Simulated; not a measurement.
# Si on Pb(110): change of the work function, part 3 of 5

Wanted: Δφ(θ) for Si/Pb(110), starting from the longbridge site.

Plane-wave DFT, PBE, built-in PAW (the session's first sound run).

So far, work function, upper face (eV): step 2 (the clean slab) 3.70; step 3 (46 atoms, coverage 0.111 ML, cell 3x3) 3.84.

### Step 4. The covered slab, k-mesh 3×5×1, coverage 0.25 ML

System of this step: Si/Pb(110). The cell holds 21 atoms: 20 Pb and 1 Si. Its edges and angles: a = 9.900 Å, b = 7.000 Å, c = 26.013 Å, α = 90.0°, β = 90.0°, γ = 90.0°. Vacuum lies along c.

Another coverage, to see how the dipoles act on each other as their distance changes.

input.yaml reads:

```yaml
crystal:
  lattice:
    - [9.9, 0.0, 0.0]
    - [0.0, 7.0003571338, 0.0]
    - [0.0, 0.0, 26.0131110766]
  atoms:
    - { symbol: Pb, position: [0.0, 0.0, 0.3459793784] }
    - { symbol: Pb, position: [0.25, 0.25, 0.4132565787] }
    - { symbol: Pb, position: [0.0, 0.0, 0.480711242] }
    - { symbol: Pb, position: [0.25, 0.25, 0.5528132275] }
    - { symbol: Pb, position: [0.0, 0.0, 0.6126836463] }
    - { symbol: Pb, position: [0.0, 0.5, 0.3459793784] }
    - { symbol: Pb, position: [0.25, 0.75, 0.4132565787] }
    - { symbol: Pb, position: [0.0, 0.5, 0.480711242] }
    - { symbol: Pb, position: [0.25, 0.75, 0.5528132275] }
    - { symbol: Pb, position: [0.0, 0.5, 0.6126836463] }
    - { symbol: Pb, position: [0.5, 0.0, 0.3459793784] }
    - { symbol: Pb, position: [0.75, 0.25, 0.4132565787] }
    - { symbol: Pb, position: [0.5, 0.0, 0.480711242] }
    - { symbol: Pb, position: [0.75, 0.25, 0.5528132275] }
    - { symbol: Pb, position: [0.5, 0.0, 0.6126836463] }
    - { symbol: Pb, position: [0.5, 0.5, 0.3459793784] }
    - { symbol: Pb, position: [0.75, 0.75, 0.4132565787] }
    - { symbol: Pb, position: [0.5, 0.5, 0.480711242] }
    - { symbol: Pb, position: [0.75, 0.75, 0.5528132275] }
    - { symbol: Pb, position: [0.5, 0.5, 0.6126836463] }
    - { symbol: Si, position: [0.25, 0.0, 0.6540206216] }
kpoints:
  mp_grid: { grid: [3, 5, 1] }
hamiltonian:
  xc: pbe
scf:
  occupations: { method: fermi_dirac, width: 0.1 }
  convergence: { dr2_threshold: 1.0e-08 }
efield:
  axis: 3
  dipole_correction: true
  ramp_position: 0.97
  ramp_width: 0.06
relax:
  f_tol: 0.02
  max_steps: 60
  constraints: [{ sites: [0, 1, 5, 6, 10, 11, 15, 16] }]
output:
  bader: true
  dos: { projected: true, e_range: [-8, 4] }
  write_potential: true
  write_density: true
  volumetric_format: npy
  elf: true
```

The run is started by

```console
dft run input.yaml --threads 4 --pin off --max-ram 12288MiB --backend cpu --events-out ev --progress --plain --runs-dir out
```

Numbers of over 12 decimals in the logs are rounded to 6 here.

Output:

```text
[...]
Crystal: 21 atoms, lattice volume = 1802.801 Å³
Basis set: ecut = 420 eV, 35189 PW (Γ), exchange–correlation on 144×96×360 points (8 copies of the dense FFT grid, shifted against one another)
Bands: 171, of which v1, the nominal top of the filled ones, is band 142 counted from 1 (141 counted from 0)
Symmetry: 4 space group operations
[...]
k-points: 6 of 15
[...]
SCF iter   1: F=—  HF=-238759.628275 eV  |F-HF|=—  |Δ(HF+E_count)|=         —  Δρ=9.56e-4  dr2=6.74e-2  ethr=1.77e-3  p=-0.126 e·Å  D=-1.27e-2 V/Å  ΔV_dip=0.33 eV  dr2_dipole=7.22e-3  V_vac-E_F(+/−)=3.88/3.55 eV  ⟨swp⟩=8.0  Hψ=4284  notcnv=0  defer=3
[...]
SCF iter   8: F=-238759.635033 eV  HF=-238759.635033 eV  |F-HF|=1.48e-8  |Δ(HF+E_count)|=   8.03e-8  Δρ=4.92e-7  dr2=5.66e-9  ethr=3.52e-12  p=-0.134 e·Å  D=-1.35e-2 V/Å  ΔV_dip=0.35 eV  dr2_dipole=2.24e-11  V_vac-E_F(+/−)=3.97/3.62 eV  ⟨swp⟩=15.5  Hψ=8684  notcnv=0
SCF 1 converged in 8 iterations: F = -238759.635033 eV  dr2 = 5.66e-9
[...]
relax step   1: F+E_penalty+E_count = -238759.63503296 eV  Δ(F+E_penalty+E_count) = +0.000e0 eV  max|allowed force component| = 3.608e-1 eV/Å  Δτ_max = 0.0000 Å  (8 SCF iters, accepted)
[...]
SCF iter   8: F=-238759.760006 eV  HF=-238759.760006 eV  |F-HF|=5.59e-9  |Δ(HF+E_count)|=   1.53e-8  Δρ=2.18e-7  dr2=1.47e-9  ethr=3.52e-12  p=-0.134 e·Å  D=-1.34e-2 V/Å  ΔV_dip=0.35 eV  dr2_dipole=1.82e-11  V_vac-E_F(+/−)=3.97/3.62 eV  ⟨swp⟩=13.8  Hψ=7560  notcnv=0
SCF 2 converged in 8 iterations: F = -238759.760006 eV  dr2 = 1.47e-9
relax step   2: F+E_penalty+E_count = -238759.76000634 eV  Δ(F+E_penalty+E_count) = -1.250e-1 eV  max|allowed force component| = 2.093e-1 eV/Å  Δτ_max = 0.1416 Å  (8 SCF iters, accepted)
SCF iter   1: F=—  HF=-238759.800652 eV  |F-HF|=—  |Δ(HF+E_count)|=         —  Δρ=9.28e-4  dr2=4.62e-2  ethr=7.47e-5  p=-0.134 e·Å  D=-1.34e-2 V/Å  ΔV_dip=0.35 eV  dr2_dipole=2.23e-3  V_vac-E_F(+/−)=3.97/3.63 eV  ⟨swp⟩=5.5  Hψ=3559  notcnv=0  defer=12
[...]
SCF iter   8: F=-238759.793439 eV  HF=-238759.793439 eV  |F-HF|=9.55e-9  |Δ(HF+E_count)|=   2.65e-8  Δρ=2.58e-7  dr2=1.76e-9  ethr=3.52e-12  p=-0.134 e·Å  D=-1.35e-2 V/Å  ΔV_dip=0.35 eV  dr2_dipole=3.69e-11  V_vac-E_F(+/−)=3.97/3.62 eV  ⟨swp⟩=14.3  Hψ=7399  notcnv=0
SCF 3 converged in 8 iterations: F = -238759.793439 eV  dr2 = 1.76e-9
[...]
relax step   3: F+E_penalty+E_count = -238759.79343892 eV  Δ(F+E_penalty+E_count) = -3.343e-2 eV  max|allowed force component| = 8.036e-2 eV/Å  Δτ_max = 0.1050 Å  (8 SCF iters, accepted)
[...]
relax step   4: F+E_penalty+E_count = -238759.79187118 eV  Δ(F+E_penalty+E_count) = +1.568e-3 eV  max|allowed force component| = 6.489e-2 eV/Å  Δτ_max = 0.0734 Å  (7 SCF iters, rejected (line search))
SCF iter   1: F=—  HF=-238759.800120 eV  |F-HF|=—  |Δ(HF+E_count)|=         —  Δρ=3.33e-4  dr2=2.93e-3  ethr=1.10e-5  p=-0.130 e·Å  D=-1.30e-2 V/Å  ΔV_dip=0.34 eV  dr2_dipole=1.60e-4  V_vac-E_F(+/−)=3.95/3.61 eV  ⟨swp⟩=4.3  Hψ=2670  notcnv=0  defer=13
[...]
SCF iter   7: F=-238759.800066 eV  HF=-238759.800066 eV  |F-HF|=1.64e-8  |Δ(HF+E_count)|=   1.11e-7  Δρ=5.60e-7  dr2=8.84e-9  ethr=3.52e-12  p=-0.135 e·Å  D=-1.36e-2 V/Å  ΔV_dip=0.35 eV  dr2_dipole=6.72e-11  V_vac-E_F(+/−)=3.97/3.61 eV  ⟨swp⟩=15.2  Hψ=7135  notcnv=0
SCF 5 converged in 7 iterations: F = -238759.800066 eV  dr2 = 8.84e-9
relax step   5: F+E_penalty+E_count = -238759.80006631 eV  Δ(F+E_penalty+E_count) = -6.627e-3 eV  max|allowed force component| = 1.349e-2 eV/Å  Δτ_max = 0.0327 Å  (7 SCF iters, accepted)
[...]
SCF converged after 7 iterations
Free energy (F): -238759.800066 eV
[...]
Internal energy: -238759.426632 eV  (E = F + TS)
E sigma→0 (E₀):  -238759.613349 eV
Entropy (-TS):   -0.373434 eV (-17.783 meV/atom)
Fermi energy:    1.305687 eV
Dipole field:    D = -0.013577 V/Å  (p = -0.135266 e·Å, saw-weighted, corrected)
Work function:   Φ+ = 3.9666 eV   Φ− = 3.6134 eV
[...]
--- Forces (eV/Å), atoms counted from 1 ---
  atom   1  Pb     0.05509120     0.00000000     0.29180527
  atom   2  Pb     0.00000000     0.04198382    -0.30994383
  atom   3  Pb     0.00566111     0.00000000     0.00411648
  atom   4  Pb     0.00000000    -0.01184842     0.00374654
  atom   5  Pb     0.01349341     0.00000000    -0.00019359
  atom   6  Pb     0.00196067     0.00000000     0.20904748
  atom   7  Pb     0.00000000    -0.04198382    -0.30994383
  atom   8  Pb    -0.00003690     0.00000000     0.00254387
  atom   9  Pb     0.00000000     0.01184842     0.00374654
  atom  10  Pb    -0.01130438     0.00000000    -0.00182762
  atom  11  Pb    -0.05509120     0.00000000     0.29180527
  atom  12  Pb     0.00000000     0.04828736    -0.19421227
  atom  13  Pb    -0.00566111     0.00000000     0.00411648
  atom  14  Pb     0.00000000    -0.00546997    -0.00639278
  atom  15  Pb    -0.01349341     0.00000000    -0.00019359
  atom  16  Pb    -0.00196067     0.00000000     0.20904748
  atom  17  Pb     0.00000000    -0.04828736    -0.19421227
  atom  18  Pb     0.00003690     0.00000000     0.00254387
  atom  19  Pb     0.00000000     0.00546997    -0.00639278
  atom  20  Pb     0.01130438     0.00000000    -0.00182762
  atom  21  Si     0.00000000     0.00000000     0.00262886
  max |Σ_I F_I| component: 7.93e-6 eV/Å
--- Band table (eV; the first three rows and the last of 6) ---
  k-point 0: bands = [... 138 lower, 0.4369, 0.5967, 0.6747, 1.0676, 1.4638, 1.6798, 2.0179, 2.0185, ... 25 higher]
  k-point 1: bands = [... 138 lower, 0.4919, 0.5728, 0.7680, 1.2033, 1.2815, 1.4637, 1.6936, 1.9126, ... 25 higher]
  k-point 2: bands = [... 138 lower, 0.7172, 0.8950, 0.9453, 1.1385, 1.3640, 1.5436, 1.5982, 1.7212, ... 25 higher]
  k-point 5: bands = [... 138 lower, 0.8298, 0.9940, 1.1536, 1.3194, 1.3712, 1.5332, 1.6640, 1.7057, ... 25 higher]
--- Relaxed structure (5 steps of the walk, 4 accepted, 0 SCFs on fresh bases) ---
  F+E_penalty+E_count = -238759.80006631 eV   max|allowed force component| = 1.349e-2 eV/Å
  atoms:
    - { symbol: Pb, position: [0.0, 0.0, 0.3459793784] }
    - { symbol: Pb, position: [0.25, 0.25, 0.413257] }
    - { symbol: Pb, position: [0.00496436, 0.0, 0.479208] }
    - { symbol: Pb, position: [0.25, 0.249576, 0.558458] }
    - { symbol: Pb, position: [-0.016054, 0.0, 0.620062] }
    - { symbol: Pb, position: [0.0, 0.5, 0.3459793784] }
    - { symbol: Pb, position: [0.25, 0.75, 0.413257] }
    - { symbol: Pb, position: [0.00279661, 0.5, 0.480369] }
    - { symbol: Pb, position: [0.25, 0.750424, 0.558458] }
    - { symbol: Pb, position: [-0.010236, 0.5, 0.612040] }
    - { symbol: Pb, position: [0.5, 0.0, 0.3459793784] }
    - { symbol: Pb, position: [0.750000, 0.25, 0.413257] }
    - { symbol: Pb, position: [0.495036, 0.0, 0.479208] }
    - { symbol: Pb, position: [0.750000, 0.252393, 0.546367] }
    - { symbol: Pb, position: [0.516054, 0.0, 0.620062] }
    - { symbol: Pb, position: [0.5, 0.5, 0.3459793784] }
    - { symbol: Pb, position: [0.750000, 0.75, 0.413257] }
    - { symbol: Pb, position: [0.497203, 0.5, 0.480369] }
    - { symbol: Pb, position: [0.750000, 0.747607, 0.546367] }
    - { symbol: Pb, position: [0.510236, 0.5, 0.612040] }
    - { symbol: Si, position: [0.25, 0.0, 0.650817] }
--- Bader charges: 21 sites ---
  site symbol  charge [e]  shift [e]
     0     Pb      0.0401     0.0000
     1     Pb     -0.0388     0.0000
     2     Pb      0.0154     0.0000
     3     Pb      0.0170     0.0000
     4     Pb      0.0848     0.0004
     5     Pb      0.0307     0.0000
     6     Pb     -0.0388     0.0000
     7     Pb      0.0067     0.0000
     8     Pb      0.0170     0.0000
     9     Pb      0.0525     0.0000
    10     Pb      0.0401     0.0000
    11     Pb     -0.0470     0.0000
    12     Pb      0.0154     0.0000
    13     Pb     -0.0093     0.0000
    14     Pb      0.0848     0.0004
    15     Pb      0.0307     0.0000
    16     Pb     -0.0470     0.0000
    17     Pb      0.0067     0.0000
    18     Pb     -0.0093     0.0000
    19     Pb      0.0525     0.0000
    20     Si     -0.3041     0.0007
  estimated error of the sums over rays = 4.8e-4 e
```

It took 6.3 min on 4 threads of Arm Neoverse V1, shared host; peak memory 6.2 GiB.

Relaxation path:

| step | energy less that of the first step (eV) | largest force component (eV/Å) |
| --- | --- | --- |
| 1 | 0.0000 | 0.3608 |
| 2 | -0.1250 | 0.2093 |
| 3 | -0.1584 | 0.0804 |
| 4 | -0.1568 | 0.0649 |
| 5 | -0.1650 | 0.0135 |

Relaxation step 4 was tried and not accepted.

Forces are held to the 4 operations that the run works with; a distortion that breaks them can't arise in this run.

The atoms that moved most (Å):

| atom | dx | dy | dz | length |
| --- | --- | --- | --- | --- |
| Pb15 | 0.159 | 0.000 | 0.192 | 0.249 |
| Pb5 | -0.159 | 0.000 | 0.192 | 0.249 |
| Pb19 | 0.000 | -0.017 | -0.168 | 0.169 |
| Pb14 | 0.000 | 0.017 | -0.168 | 0.169 |
| Pb9 | 0.000 | 0.003 | 0.147 | 0.147 |
| Pb4 | 0.000 | -0.003 | 0.147 | 0.147 |
| Pb20 | 0.101 | 0.000 | -0.017 | 0.103 |
| Pb10 | -0.101 | 0.000 | -0.017 | 0.103 |

The relaxed structure:

```xyz
21
Lattice="9.9000 0.0000 0.0000 0.0000 7.0004 0.0000 0.0000 0.0000 26.0131" Properties=species:S:1:pos:R:3
Pb    0.0000    0.0000    9.0000
Pb    2.4750    1.7501   10.7501
Pb    0.0491    0.0000   12.4657
Pb    2.4750    1.7471   14.5272
Pb   -0.1589    0.0000   16.1297
Pb    0.0000    3.5002    9.0000
Pb    2.4750    5.2503   10.7501
Pb    0.0277    3.5002   12.4959
Pb    2.4750    5.2532   14.5272
Pb   -0.1013    3.5002   15.9211
Pb    4.9500    0.0000    9.0000
Pb    7.4250    1.7501   10.7501
Pb    4.9009    0.0000   12.4657
Pb    7.4250    1.7668   14.2127
Pb    5.1089    0.0000   16.1297
Pb    4.9500    3.5002    9.0000
Pb    7.4250    5.2503   10.7501
Pb    4.9223    3.5002   12.4959
Pb    7.4250    5.2335   14.2127
Pb    5.0513    3.5002   15.9211
Si    2.4750    0.0000   16.9298
```

This step gave:

| Property | Result |
| --- | --- |
| energy at zero smearing | -238759.6133 eV |
| work function, upper face | 3.967 eV |
| work function, lower face | 3.613 eV |
| dipole along the normal | -0.1353 e·Å |
| step between the vacuum levels | 0.3532 eV |

The density of states has structure finer than the step of the table below, so its rows give means over 0.25 eV, whole bins alone (the curve runs from -8 to 1.98 eV). Peaks (eV: height): -7.130: 32.5, -7.070: 36.6, -5.710: 32.4, -2.590: 36.1, -1.200: 37.0, 0.060: 33.3, 1.890: 34.8.

Density of states against energy, zero at the Fermi level; means over each step:

| energy (eV) | density of states (states/eV a cell) |
| --- | --- |
| -7.75 | 12.2 |
| -7.50 | 13.2 |
| -7.25 | 15.4 |
| -7.00 | 18.3 |
| -6.75 | 5.13 |
| -6.50 | 0 |
| -6.25 | 0 |
| -6.00 | 0 |
| -5.75 | 6.49 |
| -5.50 | 0 |
| -5.25 | 0 |
| -5.00 | 0 |
| -4.75 | 0 |
| -4.50 | 0 |
| -4.25 | 0 |
| -4.00 | 0 |
| -3.75 | 0.117 |
| -3.50 | 1.39 |
| -3.25 | 4.77 |
| -3.00 | 8.90 |
| -2.75 | 11.2 |
| -2.50 | 18.8 |
| -2.25 | 14.6 |
| -2.00 | 16.4 |
| -1.75 | 14.0 |
| -1.50 | 11.9 |
| -1.25 | 17.1 |
| -1.00 | 11.3 |
| -0.75 | 13.0 |
| -0.50 | 12.7 |
| -0.25 | 9.92 |
| 0.00 | 11.7 |
| 0.25 | 12.8 |
| 0.50 | 12.5 |
| 0.75 | 15.3 |
| 1.00 | 12.6 |
| 1.25 | 11.1 |
| 1.50 | 13.3 |
| 1.75 | 14.9 |

Projected DOS per atom over height of the atomic layer and energy from the Fermi level. Layers: Pb4 Pb4 Pb4 Pb4 Pb4 Si from below.

Ten even steps from '0' (0.00 states/eV) to '9' (1.15 states/eV), each cell a mean:
```
865676
644464
855474
835378
623345
644358
654467
543444
576657
566755
355646
122211
000000
000000
000000
000000
000017
000019
000000
555420
576751
643551
```
Columns: height of the atomic layer (Å) from 9 to 16.9 (not evenly spaced); rows upwards: energy from the Fermi level (eV) from -7.96 to 1.95.

Valence density in the ca plane at fractional y = 0.000, with atoms of Pb and Si within 0.2 Å of it. It is the smooth field of the valence electrons, not physical close to the nuclei.

Ten steps, logarithmic in the rise over the least value, from '0' (0.00 × 1e0 e/Å³) to '9' (9.28 × 1e0 e/Å³), each cell a mean:
```
79975212368986321136899741000000000000000000
56653211245654211125787531000000000000000000
23332111123332111123444320000000000000000000
11111111111111111111222110000000000000000000
00011111111111111111110000000000000000000000
00001111110001111111000000000000000000000000
00011111110001111111000000000000000000000000
01111111111111111111111100000000000000000000
12221111112221111112333210000000000000000000
45542111234443211124566421000000000000000000
68864211357775311135898631000000000000000000
79985312368996421236999741000000000000000000
79975212368986321135787631000000000000000000
56653211246764211123455421000000000000000000
23332111123432111112233321100000000000000000
11111111111111111111223332110000000000000000
00111111111111111111233333210000000000000000
00011111110000111112232123310000000000000000
00011111111000111112233223210000000000000000
01111111111111111111233333210000000000000000
12221111122222111111223332100000000000000000
45542111234553211112344321100000000000000000
68864212357875321124676431000000000000000000
79985312369996421136898631000000000000000000
```
Columns run along c (16.0 Å, from fractional 0.33 to 0.94 of the cell), rows up along a (9.9 Å). Atoms in or near the plane, at fractional coordinates: Pb at (0.35, 0.00), Pb at (0.48, 0.00), Pb at (0.62, 0.98), Pb at (0.35, 0.50), Pb at (0.48, 0.50), Pb at (0.62, 0.52), Si at (0.65, 0.25).

ELF in the ca plane at fractional y = 0.000, with atoms of Pb and Si within 0.2 Å of it. It is the smooth field of the valence electrons, not physical close to the nuclei.

Ten even steps from '0' (0.00) to '9' (0.93), each cell a mean:
```
20023323331014432233000344321000000000000000
43343323344344322234323444421000000000000000
44433222233333221234444454320000000000000000
33322222222222111122344443210000000000000000
11112222111111122211122211000000000000000000
01111221111111122211100000000000000000000000
11111222111111122211111100000000000000000000
22222222111111112112233332100000000000000000
44332222222332211123444554210000000000000000
44433222334443321234434445321000000000000000
42133323343234332234101444321000000000000000
20013323330003432233000344310000000000000000
20023323331003432234212443210000000000000000
43343323343334332223333333221000000000000000
44333222233443221122334566543210000000000000
33322222222222111123467889876420000000000000
12222222111111111123566679997531000000000000
11122221111111111123564579998631000000000000
11122221111111111123564579998631000000000000
22222222111221111123567789987521000000000000
43332222223333211123356788764310000000000000
44433222334444322223333444432100000000000000
42133323342124432233323333211000000000000000
20013323330003432233101344210000000000000000
```
Columns run along c (16.0 Å, from fractional 0.33 to 0.94 of the cell), rows up along a (9.9 Å). Atoms in or near the plane, at fractional coordinates: Pb at (0.35, 0.00), Pb at (0.48, 0.00), Pb at (0.62, 0.98), Pb at (0.35, 0.50), Pb at (0.48, 0.50), Pb at (0.62, 0.52), Si at (0.65, 0.25).

Electrostatic potential energy in the ca plane at fractional y = 0.000, with atoms of Pb and Si within 0.2 Å of it. With pseudopotentials it is smooth inside the atoms' cores, unlike the true potential.

Ten even steps from '0' (-41 eV) to '9' (5 eV), each cell a mean:
```
01203899720201699971131068999999999999999999
30026899862125899983000379999999999999999999
87778999987778999997545789999999999999999999
99999999999999999999888999999999999999999999
99999999999999999999999999999999999999999999
99999999999999999999999999999999999999999999
99999999999999999999999999999999999999999999
99999999999999999999999999999999999999999999
88889999998889999998877899999999999999999999
64358999975457899986212589999999999999999999
10005899830003799971010169999999999999999999
03302898611310689860142058999999999999999999
01203899711211689972000279999999999999999999
30026899851004899987423689999999999999999999
87778999987668999999888889999999999999999999
99999999999999999999987668999999999999999999
99999999999999999999873015899999999999999999
99999999999999999999850002799999999999999999
99999999999999999999851003799999999999999999
99999999999999999999975347899999999999999999
88889999998889999999988889999999999999999999
64358999874237899998766889999999999999999999
10005899720102799985101489999999999999999999
03302898611420689971121068999999999999999999
```
Columns run along c (16.0 Å, from fractional 0.33 to 0.94 of the cell; values clipped at the 3rd and 97th percentile), rows up along a (9.9 Å). Atoms in or near the plane, at fractional coordinates: Pb at (0.35, 0.00), Pb at (0.48, 0.00), Pb at (0.62, 0.98), Pb at (0.35, 0.50), Pb at (0.48, 0.50), Pb at (0.62, 0.52), Si at (0.65, 0.25).

The relaxation took 5 steps and lowered the energy by 0.17 eV; the largest force on the free atoms ends at 0.013 eV/Å.

By hand: a sheet of dipoles makes a step −p/(ε₀A) in the electron's potential. With e/ε₀ = 180.95 V·Å, p = -0.1353 e·Å and A = 69.30 Å², that is −180.95 × (-0.1353) / 69.30 = +0.353 eV, and the two vacuum levels of the run differ by +0.353 eV.

The covered face has 3.97 eV, +0.27 eV against the clean one; the bare back face has moved by -0.06 eV, a measure of how thin the slab is.

(Part 3 of 5 ends here.)

[Logs are printed without paths, hosts, clocks, repeated set-up lines and the standing remarks that a program may print on its own settings, such as how far it seeks lower states.]

[Hosts, paths, dates, database ids (printed as entryN), source tags and the programs' standing remarks are cut or masked in the printed files.]

[Maps of the electrostatic potential energy from the program leave out the sawtooth potential of an applied field or a dipole correction, so their vacuum need not be flat; planar profiles and work functions include it.]

[The density of states shown here was stored with 400 of the rows of the run's finer table, so its peaks can read low, often by over a quarter, or be missed, and its means over a window can be off by a tenth or more.]
